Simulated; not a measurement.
## Cs3N (model cell, started as anti-ReO3 type): phonon inputs changed

Wanted: the effect of changed and faulty phonon settings on Cs3N (model cell, started as anti-ReO3 type).

Method: DFT PBE, scalar-relativistic, plane waves, PAW.

The structure was built from a prototype and need not be the compound's stable phase.

### 1. The starting structure

The structure is cubic, space group Pm-3m (No. 221). The conventional cell has a = 6.178 Å, b = 6.178 Å, c = 6.178 Å, α = 90.00°, β = 90.00°, γ = 90.00°. Nearest to N lie 6 Cs at 3.09 Å. Nearest to Cs lie 2 N at 3.09 Å. Farther neighbours and most contacts between anions are not listed.

Structure file:

```
N Cs
1.0
     6.17760    0.00000    0.00000
     0.00000    6.17760    0.00000
     0.00000    0.00000    6.17760
N Cs
1 3
Direct
  0.00000 0.00000 0.00000
  0.50000 0.00000 0.00000
  0.00000 0.50000 0.00000
  0.00000 0.00000 0.50000
```

### 2. Zone-centre response

The cell comes from relaxations at this level that are not shown. The zone centre is the only wavevector solved here; it holds the modes that light can see, as far as symmetry allows. No field response is asked, since the mesh shows no gap.

Input file input.yaml:

```yaml
crystal:
  lattice:
    - [6.1776024162, 0.0, 0.0]
    - [0.0, 6.1776024162, 0.0]
    - [0.0, 0.0, 6.1776024162]
  atoms:
    - { symbol: "N", position: [0.0, 0.0, 0.0] }
    - { symbol: Cs, position: [0.5, 0.0, 0.0] }
    - { symbol: Cs, position: [0.0, 0.5, 0.0] }
    - { symbol: Cs, position: [0.0, 0.0, 0.5] }
kpoints:
  mp_grid: { grid: [6, 6, 6] }
hamiltonian:
  xc: pbe
scf:
  occupations: { method: methfessel_paxton, width: 0.15 }
output:
  eigenvalues: true
phonons:
  method: dfpt
```

Run with:

```
$ dft run input.yaml --threads 4 --pin off --max-ram 7168MiB --backend cpu --events-out ev --progress --plain --runs-dir out
```

Numbers of over 12 decimals in the logs are rounded to 6 here.

Log:

```text
zone centre: on kpoints.mp_grid the ground state, and the responses unless they are solved on pairs of k-points, stand on 64 of the mesh's 216 k-points, reduced under 8 symmetry operations, with k and −k counted as one. Each operation leaves every solved displacement unchanged or reverses it
Engine: dft, aarch64-unknown-linux-gnu
Pseudopotentials: kind: paw
Pseudopotential: N, paw, valence charge 5, recommended cutoff 420 eV (normal), N.paw
Pseudopotential: Cs, paw, valence charge 9, recommended cutoff 420 eV (normal), Cs.paw
Functional definition: PBE
  parameter kappa = 0.804
  parameter beta = 0.066725
  exchange = pbe_x(kappa = kappa, mu = beta*pi^2/3)
  correlation = pbe_c(beta = beta)
Crystal: 4 atoms, lattice volume = 235.754 Å³
Basis set: ecut = 420 eV, 4625 PW (Γ), exchange–correlation on 90×90×90 points (8 copies of the dense FFT grid, shifted against one another)
Bands: 20, of which v1, the nominal top of the filled ones, is band 16 counted from 1 (15 counted from 0)
Symmetry: 48 space group operations
k-points: 64 of 216 (irreducible under 8 space group operations)
Non-local potential: N, projectors of the file, l = 0: 2, l = 1: 2, l = 2: 1
Non-local potential: Cs, projectors of the file, l = 0: 3, l = 1: 2, l = 2: 2, l = 3: 2
PAW form: soft (Blöchl's): semilocal exchange-correlation on the pseudo side does not see the compensation charge
PAW one-centre angular grid: N, 110 points (default); XC on 64 Gauss nodes
PAW one-centre angular grid: Cs, 194 points (default); XC on 64 Gauss nodes
Initial density: superposition of atomic densities (neutral atoms: chi_scale 0, normalization atom), corrected by the library's trained network
Initial wavefunctions: pseudopotential atomic-orbital guess
Functional: x = pbe(κ = 0.804, μ = 0.219515), c = pbe(β = 0.066725)
SCF iter   1: F=—  HF=-17394.451219 eV  |F-HF|=—  |Δ(HF+E_count)|=         —  Δρ=3.85e-2  dr2=1.05e1  ethr=1.77e-3  ⟨swp⟩=7.8  Hψ=7139  notcnv=0
preconditioner: auto → LDOS  [metal: Δε(μ)=0.032 eV  Ē_g=8.749 eV  σ=0.150 eV  W_gap=0.18  n_scr=26 (ndim 8)  ℏωp=12.3 eV  f_vac=0.130  D(μ)=7.37/eV (n_scr^D=56)  β→1.0]
SCF iter   2: F=—  HF=-17393.946417 eV  |F-HF|=—  |Δ(HF+E_count)|=   5.05e-1  S|Δr|=    0.00e0  Δρ=4.63e-3  dr2=8.35e-2  ethr=1.77e-3  ⟨swp⟩=3.0  Hψ=2702  notcnv=0
SCF iter   3: F=—  HF=-17393.967542 eV  |F-HF|=—  |Δ(HF+E_count)|=   2.11e-2  S|Δr|=    0.00e0  Δρ=3.78e-3  dr2=7.49e-2  ethr=2.61e-4  ⟨swp⟩=2.1  Hψ=2540  notcnv=0
SCF iter   4: F=—  HF=-17393.967548 eV  |F-HF|=—  |Δ(HF+E_count)|=   5.94e-6  S|Δr|=    0.00e0  Δρ=1.04e-3  dr2=5.95e-3  ethr=2.34e-4  ⟨swp⟩=1.0  Hψ=1280  notcnv=0
SCF iter   5: F=—  HF=-17393.967631 eV  |F-HF|=—  |Δ(HF+E_count)|=   8.32e-5  S|Δr|=    0.00e0  Δρ=1.54e-4  dr2=1.14e-4  ethr=1.86e-5  ⟨swp⟩=1.3  Hψ=1305  notcnv=0
SCF iter   6: F=—  HF=-17393.967679 eV  |F-HF|=—  |Δ(HF+E_count)|=   4.80e-5  S|Δr|=    0.00e0  Δρ=3.50e-5  dr2=5.18e-6  ethr=3.57e-7  ⟨swp⟩=2.3  Hψ=1860  notcnv=0
SCF iter   7: F=—  HF=-17393.967679 eV  |F-HF|=—  |Δ(HF+E_count)|=   2.08e-7  S|Δr|=    0.00e0  Δρ=1.47e-5  dr2=7.76e-7  ethr=1.62e-8  ⟨swp⟩=2.8  Hψ=2344  notcnv=0
SCF iter   8: F=—  HF=-17393.967649 eV  |F-HF|=—  |Δ(HF+E_count)|=   3.01e-5  S|Δr|=    0.00e0  Δρ=9.27e-6  dr2=4.58e-7  ethr=2.43e-9  ⟨swp⟩=2.2  Hψ=1880  notcnv=0
SCF iter   9: F=—  HF=-17393.967649 eV  |F-HF|=—  |Δ(HF+E_count)|=   2.07e-8  S|Δr|=    0.00e0  Δρ=2.70e-6  dr2=4.28e-8  ethr=1.43e-9  ⟨swp⟩=1.4  Hψ=1322  notcnv=0
SCF iter  10: F=—  HF=-17393.967649 eV  |F-HF|=—  |Δ(HF+E_count)|=  7.75e-10  S|Δr|=    0.00e0  Δρ=5.70e-7  dr2=1.18e-9  ethr=1.34e-10  ⟨swp⟩=2.0  Hψ=1457  notcnv=0
SCF iter  11: F=—  HF=-17393.967649 eV  |F-HF|=—  |Δ(HF+E_count)|=  2.07e-10  S|Δr|=    0.00e0  Δρ=2.26e-7  dr2=1.83e-10  ethr=3.69e-12  ⟨swp⟩=2.0  Hψ=2172  notcnv=0
SCF iter  12: F=—  HF=-17393.967649 eV  |F-HF|=—  |Δ(HF+E_count)|=  1.09e-11  S|Δr|=    0.00e0  Δρ=6.66e-8  dr2=1.76e-11  ethr=1.00e-12  ⟨swp⟩=1.0  Hψ=1280  notcnv=0
SCF iter  13: F=-17393.967649 eV  HF=-17393.967649 eV  |F-HF|=7.28e-12  |Δ(HF+E_count)|=  7.28e-12  S|Δr|=    0.00e0  Δρ=7.80e-9  dr2=2.75e-13  ethr=1.00e-12  ⟨swp⟩=5.6  Hψ=5032  notcnv=0
SCF 1 converged in 13 iterations: F = -17393.967649 eV  dr2 = 2.75e-13
  greatest PAW one-centre occupation: 0.928 electrons in one spin orbital (limit 2), on the Cs atom at site 3 (counted from 0), in its partial waves of l = 0
DFPT response loops at Γ: preconditioner auto → Kerker (q_TF=auto, 1.956 Å⁻¹) (partly filled bands, converged f_vac=0.000); β = 1.00, the filter's whole step (`scf.mixing.beta` (0.50) is not read by the response loops under this deck's `scf.mixing.preconditioner`; to damp them name `kerker` or `kerker_dos`, under which they read `scf.mixing.beta`, and type it under 1.00, their step now; both keys bind the ground state too); Broyden in place of MSR1
SCF converged after 13 iterations
Stability not checked: this state was not tested for a lower state beside it, because cold or Methfessel-Paxton smearing, or corrected tetrahedra, fill the levels in a way that the test cannot read (fill_not_monotonic; see scf.lower_state_search)
Free energy (F): -17393.967649 eV
Harris-Foulkes:  -17393.967649 eV  (|F-HF|=7.28e-12)
Internal energy: -17393.964201 eV  (E = F + TS)
E sigma→0 (E₀):  -17393.966787 eV
Entropy (-TS):   -0.003448 eV (-0.862 meV/atom)
Fermi energy:    3.995805 eV
--- Per-component energies (eV) ---
  E_band       = -210.182312
  E_kinetic    = 550.865015
  E_local      = -1491.432693  (includes V_loc(G=0)·N_el)
  E_nonlocal   = 137.093525
  E_hartree    = 563.105680
  E_xc         = -581.044215
  E_vxc        = -453.088321  (∫ρ·V_xc dr)
  E_paw        = -15326.192426  (= ΣΔE_a)
  E_vpaw       = -79.831294  (= ΣTr[D̂ρ^β])
  E_aug_tail   = 0.000080  (compensation charges beyond the density's cutoff)
  E_ewald      = -1246.359166
  E_smearing   = -0.003448  (= −TS)
  E_closure    = 0.000000  (closes the sum)
  Σ components = -17393.967649   (vs F -17393.967649, Δ=0.00e0)
--- Band table (eV; the first three rows and the last of 64) ---
  k-point 0: bands = [... 12 lower, -5.3336, 2.7930, 4.1895, 4.1895, 4.1895, 5.0227, 5.0227, 5.9726]
  k-point 1: bands = [... 12 lower, -5.2649, 2.9439, 3.9398, 4.1570, 4.1570, 4.9594, 5.2104, 6.0452]
  k-point 2: bands = [... 12 lower, -5.1088, 3.2779, 3.5892, 4.1009, 4.1009, 4.6345, 5.7046, 6.1293]
  k-point 63: bands = [... 12 lower, -4.8109, 2.9116, 2.9116, 2.9116, 4.0040, 6.2508, 6.2508, 6.2508]
--- Phonons (Γ-DFPT): 3 representative perturbations + reference, on 64 of 216 k-points (Σ response iterations 9) ---
  k mesh reduced under 8 symmetry operations, with k and −k counted as one. Each operation leaves every solved displacement unchanged or reverses it
  ASR residual: 2.990e-5 → 0.000e0 eV/Å²; symmetrization residual: 3.575e-6 eV/Å²
  ASR residual per site (eV/Å²): 2.99e-5 1.35e-5 1.35e-5 1.35e-5
  Γ frequencies (cm⁻¹): 0.00 0.00 0.00 22.25 22.25 22.25 51.87 51.87 51.87 85.19 85.19 85.19
  non-analytic LO–TO correction: not included (Born effective charges unavailable; polar crystals: no LO–TO splitting at Γ)
```

It took 68 s on 4 threads of Arm Neoverse N1, shared host; peak memory 1.6 GiB; 4.3 min of CPU time.

Reading the cycles: dr2 is the Hartree energy of the density residual (eV), the measure of convergence; HF is the Harris–Foulkes estimate of the energy, which meets the free energy F at convergence.

Numbers from this step:

* volume per atom: 58.94 Å³
* gap on the k-mesh: 0 eV
* sum-rule residual before enforcement: 2.99e-5 eV/Å²
* point group: m-3m
* highest optical mode at the zone centre (no LO-TO term): 85.19 cm⁻¹
* lowest optical zone-centre mode: 22.25 cm⁻¹

Patterns of degenerate modes are one choice out of their space. Modes at Γ, with each element's share of the kinetic energy:

| mode | frequency (cm⁻¹) | symmetry | N % | Cs % |
| --- | --- | --- | --- | --- |
| 1 | 0.0 | acoustic | 3 | 97 |
| 2 | 0.0 | acoustic | 3 | 97 |
| 3 | 0.0 | acoustic | 3 | 97 |
| 4 | 22.2 | T2u | 0 | 100 |
| 5 | 22.2 | T2u | 0 | 100 |
| 6 | 22.2 | T2u | 0 | 100 |
| 7 | 51.9 | T1u | 13 | 87 |
| 8 | 51.9 | T1u | 13 | 87 |
| 9 | 51.9 | T1u | 13 | 87 |
| 10 | 85.2 | T1u | 84 | 16 |
| 11 | 85.2 | T1u | 84 | 16 |
| 12 | 85.2 | T1u | 84 | 16 |

Displacements in mode 5 (22.2 cm⁻¹), the largest set to 1:
```
N1   0.00  0.00  0.00
Cs2  0.00  0.68 -1.00
Cs3  0.44  0.00  1.00
Cs4 -0.44 -0.68  0.00
```

Displacements in mode 12 (85.2 cm⁻¹), the largest set to 1:
```
N1   0.00 -0.27  1.00
Cs2  0.00  0.00  0.02
Cs3  0.00  0.04  0.02
Cs4  0.00  0.00 -0.14
```

Before it was imposed, the acoustic sum rule was missed by 3.0e-5 eV/Å². Small misses are needed for a sound result but don't prove that mesh and cutoff are converged. The lowest optical mode is real, 22.2 cm⁻¹.

### 3. Test: a typed displacement of 0.3 Å

The change under test: a typed displacement of 0.3 Å. A short step drowns in force noise and a long one picks up anharmonic terms. Against the base run the input also has finite displacements, to which this key belongs, in place of linear response, in the unit cell and a cap on SCF iterations.

Changes to input.yaml since step 2:

```diff
@@ -16,2 +16,3 @@
   occupations: { method: methfessel_paxton, width: 0.15 }
+  max_iter: 100
 output:
@@ -19,2 +20,4 @@
 phonons:
-  method: dfpt
+  method: fd
+  supercell: [1, 1, 1]
+  amplitude: 0.3
```

Log:

```text
Engine: dft, aarch64-unknown-linux-gnu
Pseudopotentials: kind: paw
Pseudopotential: N, paw, valence charge 5, recommended cutoff 420 eV (normal), N.paw
Pseudopotential: Cs, paw, valence charge 9, recommended cutoff 420 eV (normal), Cs.paw
Functional definition: PBE
  parameter kappa = 0.804
  parameter beta = 0.066725
  exchange = pbe_x(kappa = kappa, mu = beta*pi^2/3)
  correlation = pbe_c(beta = beta)
Crystal: 4 atoms, lattice volume = 235.754 Å³
Basis set: ecut = 420 eV, 4625 PW (Γ), exchange–correlation on 90×90×90 points (8 copies of the dense FFT grid, shifted against one another)
Bands: 20, of which v1, the nominal top of the filled ones, is band 16 counted from 1 (15 counted from 0)
Symmetry: 48 space group operations
k-points: 20 of 216
Non-local potential: N, projectors of the file, l = 0: 2, l = 1: 2, l = 2: 1
Non-local potential: Cs, projectors of the file, l = 0: 3, l = 1: 2, l = 2: 2, l = 3: 2
PAW form: soft (Blöchl's): semilocal exchange-correlation on the pseudo side does not see the compensation charge
PAW one-centre angular grid: N, 110 points (default); XC on 64 Gauss nodes
PAW one-centre angular grid: Cs, 194 points (default); XC on 64 Gauss nodes
Initial density: superposition of atomic densities (neutral atoms: chi_scale 0, normalization atom), corrected by the library's trained network
Initial wavefunctions: pseudopotential atomic-orbital guess
Functional: x = pbe(κ = 0.804, μ = 0.219515), c = pbe(β = 0.066725)
SCF iter   1: F=—  HF=-17394.449729 eV  |F-HF|=—  |Δ(HF+E_count)|=         —  Δρ=3.85e-2  dr2=1.05e1  ethr=1.77e-3  ⟨swp⟩=7.8  Hψ=2192  notcnv=0
preconditioner: auto → LDOS  [metal: Δε(μ)=0.033 eV  Ē_g=8.749 eV  σ=0.150 eV  W_gap=0.18  n_scr=26 (ndim 8)  ℏωp=12.3 eV  f_vac=0.130  D(μ)=7.38/eV (n_scr^D=56)  β→1.0]
SCF iter   2: F=—  HF=-17393.946388 eV  |F-HF|=—  |Δ(HF+E_count)|=   5.03e-1  S|Δr|=    0.00e0  Δρ=4.58e-3  dr2=8.20e-2  ethr=1.77e-3  ⟨swp⟩=2.9  Hψ=798  notcnv=0
SCF iter   3: F=—  HF=-17393.967556 eV  |F-HF|=—  |Δ(HF+E_count)|=   2.12e-2  S|Δr|=    0.00e0  Δρ=3.76e-3  dr2=7.43e-2  ethr=2.56e-4  ⟨swp⟩=2.1  Hψ=780  notcnv=0
SCF iter   4: F=—  HF=-17393.967481 eV  |F-HF|=—  |Δ(HF+E_count)|=   7.48e-5  S|Δr|=    0.00e0  Δρ=9.96e-4  dr2=5.47e-3  ethr=2.32e-4  ⟨swp⟩=1.0  Hψ=400  notcnv=0
SCF iter   5: F=—  HF=-17393.967591 eV  |F-HF|=—  |Δ(HF+E_count)|=   1.10e-4  S|Δr|=    0.00e0  Δρ=1.21e-4  dr2=6.63e-5  ethr=1.71e-5  ⟨swp⟩=1.6  Hψ=416  notcnv=0
SCF iter   6: F=—  HF=-17393.967679 eV  |F-HF|=—  |Δ(HF+E_count)|=   8.81e-5  S|Δr|=    0.00e0  Δρ=3.06e-5  dr2=4.36e-6  ethr=2.07e-7  ⟨swp⟩=2.7  Hψ=725  notcnv=0
SCF iter   7: F=—  HF=-17393.967677 eV  |F-HF|=—  |Δ(HF+E_count)|=   2.57e-6  S|Δr|=    0.00e0  Δρ=1.15e-5  dr2=5.33e-7  ethr=1.36e-8  ⟨swp⟩=3.0  Hψ=748  notcnv=0
SCF iter   8: F=—  HF=-17393.967649 eV  |F-HF|=—  |Δ(HF+E_count)|=   2.76e-5  S|Δr|=    0.00e0  Δρ=7.64e-6  dr2=3.16e-7  ethr=1.67e-9  ⟨swp⟩=3.0  Hψ=741  notcnv=0
SCF iter   9: F=—  HF=-17393.967649 eV  |F-HF|=—  |Δ(HF+E_count)|=   1.07e-8  S|Δr|=    0.00e0  Δρ=1.43e-6  dr2=1.86e-8  ethr=9.87e-10  ⟨swp⟩=1.8  Hψ=423  notcnv=0
SCF iter  10: F=-17393.967649 eV  HF=-17393.967649 eV  |F-HF|=3.57e-10  |Δ(HF+E_count)|=  5.53e-10  S|Δr|=    0.00e0  Δρ=2.51e-7  dr2=7.87e-10  ethr=3.13e-12  ⟨swp⟩=4.0  Hψ=1610  notcnv=0
SCF 1 converged in 10 iterations: F = -17393.967649 eV  dr2 = 7.87e-10
[...]
Symmetry: 6 space group operations
k-points: 32 of 216 (time reversal used)
[...]
SCF 2 converged in 13 iterations: F = -17393.952501 eV  dr2 = 6.40e-12
Symmetry: 2 space group operations
k-points: 68 of 216 (time reversal used)
[...]
SCF 3 converged in 12 iterations: F = -17393.938510 eV  dr2 = 3.71e-11
[...]
the harmonic batch is solved at displacements of 0.01875 Å and a dr2 threshold of 1.0e-9 eV too, to whose constants those of the typed 0.3 Å and 1.0e-9 eV are held (scf.occupations.method, Limitations)
[...]
SCF 4 converged in 10 iterations: F = -17393.967649 eV  dr2 = 7.87e-10
[...]
SCF 5 converged in 9 iterations: F = -17393.967591 eV  dr2 = 2.37e-11
[...]
SCF 6 converged in 9 iterations: F = -17393.967534 eV  dr2 = 7.98e-11
WARN: the harmonic batch is taken at displacements of 0.01875 Å and a dr2 threshold of 1.0e-9 eV from here on, in place of the typed 0.3 Å and 1.0e-9 eV, a step that its levels, its solves or its constants may not bear out (scf.occupations.method, Limitations); of what is allowed (1 % of a squared frequency or a pattern's product, and what the solves leave) the two part by 4.59
the harmonic batch is solved at displacements of 0.009375 Å and a dr2 threshold of 8.8e-10 eV too, to whose constants those of 0.01875 Å and 1.0e-9 eV are held (scf.occupations.method, Limitations)
[...]
SCF 7 converged in 10 iterations: F = -17393.967649 eV  dr2 = 7.87e-10
[...]
```

Wall time 60 s (4 threads); peak memory 0.65 GiB.

The run was cut off at the time limit after its SCF cycle had converged; no result of it is taken.

The program's message: “Warning: RAYON_”

The fault put into the input: a displacement far too long.

(Part 1 of 2 ends here.)

[Logs are printed without paths, hosts, clocks, repeated set-up lines and the standing remarks that a program may print on its own settings, such as how far it seeks lower states.]

[Hosts, paths, dates, database ids (printed as entryN), source tags and the programs' standing remarks are cut or masked in the printed files.]
